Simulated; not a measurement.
## RbCl (001) on HfN(001): work function and capacitance: cost of one run

Plane-wave DFT, PBEsol-D3(BJ), built-in PAW. The cell holds 26 atoms.

File input.yaml:

```yaml
crystal:
  lattice:
    - [4.65276262, 0.0, 0.0]
    - [0.0, 4.65276262, 0.0]
    - [0.0, 0.0, 40.6932840345]
  atoms:
    - { symbol: Hf, position: [0.0, 0.5, 0.2211667162] }
    - { symbol: Hf, position: [0.5, 0.0, 0.2211667162] }
    - { symbol: "N", position: [0.0, 0.0, 0.2211667162] }
    - { symbol: "N", position: [0.5, 0.5, 0.2211667162] }
    - { symbol: Hf, position: [0.0, 0.0, 0.2754327062] }
    - { symbol: Hf, position: [0.5, 0.5, 0.2754327062] }
    - { symbol: "N", position: [0.0, 0.5, 0.2754327062] }
    - { symbol: "N", position: [0.5, 0.0, 0.2754327062] }
    - { symbol: Hf, position: [0.0, 0.5, 0.3295861497] }
    - { symbol: Hf, position: [0.5, 0.0, 0.3295861497] }
    - { symbol: "N", position: [0.0, 0.0, 0.3311212173] }
    - { symbol: "N", position: [0.5, 0.5, 0.329682525] }
    - { symbol: Hf, position: [0.0, 0.0, 0.3837006305] }
    - { symbol: Hf, position: [0.5, 0.5, 0.3802814989] }
    - { symbol: "N", position: [0.0, 0.5, 0.3852593328] }
    - { symbol: "N", position: [0.5, 0.0, 0.3852593328] }
    - { symbol: Rb, position: [0.5, 0.5, 0.4577646573] }
    - { symbol: Cl, position: [0.0, 0.0, 0.4530720314] }
    - { symbol: Rb, position: [0.0, 0.0, 0.5330846034] }
    - { symbol: Cl, position: [0.5, 0.5, 0.5339981873] }
    - { symbol: Rb, position: [0.5, 0.5, 0.6126151342] }
    - { symbol: Cl, position: [0.0, 0.0, 0.611432288] }
    - { symbol: Rb, position: [0.0, 0.0, 0.6908157231] }
    - { symbol: Cl, position: [0.5, 0.5, 0.6908836978] }
    - { symbol: Rb, position: [0.5, 0.5, 0.7693041113] }
    - { symbol: Cl, position: [0.0, 0.0, 0.7693556233] }
kpoints:
  mp_grid: { grid: [8, 8, 1] }
hamiltonian:
  xc: pbesol
  dispersion: d3bj
scf:
  occupations: { method: fermi_dirac, width: 0.1 }
  convergence: { dr2_threshold: 1.0e-10 }
efield:
  axis: 3
  dipole_correction: true
  ramp_position: 0.97
  ramp_width: 0.06
  amplitude: 0.1
output:
  write_potential: true
  write_density: true
  volumetric_format: npy
```

The run is started by

```sh
$ dft run input.yaml --threads 4 --pin off --max-ram 12288MiB --backend cpu --events-out ev --progress --plain --runs-dir out
```

The cutoff in use is 420 eV. For reference, a run of the same kind (18 atoms, 15 k-points, 159 bands and 11,677 plane waves; 26 SCF cycles) took 3 min and 2.8 GiB on the same hardware.

Q: Estimate wall time and peak memory on 4 threads of Arm Neoverse V1, shared host.

A cutoff of 420 eV is a sphere of radius 10.5 Å⁻¹, so a cell of 881 Å³ holds about V·G³/6π² = 17,216 plane waves. At two electrons a band, the 328 electrons need 164 bands, and 33 more are carried. Symmetry cuts the 8×8×1 mesh from 64 to 15 points. The run has 15 k-points, 197 bands and 17,191 plane waves. Taking the work of a cycle as k-points × spins × bands × plane waves, that is 1.8 times the reference, or 5.5 min at the reference's 26 cycles. The run needed 25 SCF cycles, which makes it about 5.3 min. One copy of the wavefunctions takes 0.76 GiB at 16 bytes a coefficient, against 0.41 GiB in the reference; grids, projectors and work arrays come on top. Measured: about 4.9 min, with a peak of 4.8 GiB. The estimate holds within 25 %.

[Logs are printed without paths, hosts, clocks, repeated set-up lines and the standing remarks that a program may print on its own settings, such as how far it seeks lower states.]

[Hosts, paths, dates, database ids (printed as entryN), source tags and the programs' standing remarks are cut or masked in the printed files.]

[Maps of the electrostatic potential energy from the program leave out the sawtooth potential of an applied field or a dipole correction, so their vacuum need not be flat; planar profiles and work functions include it.]
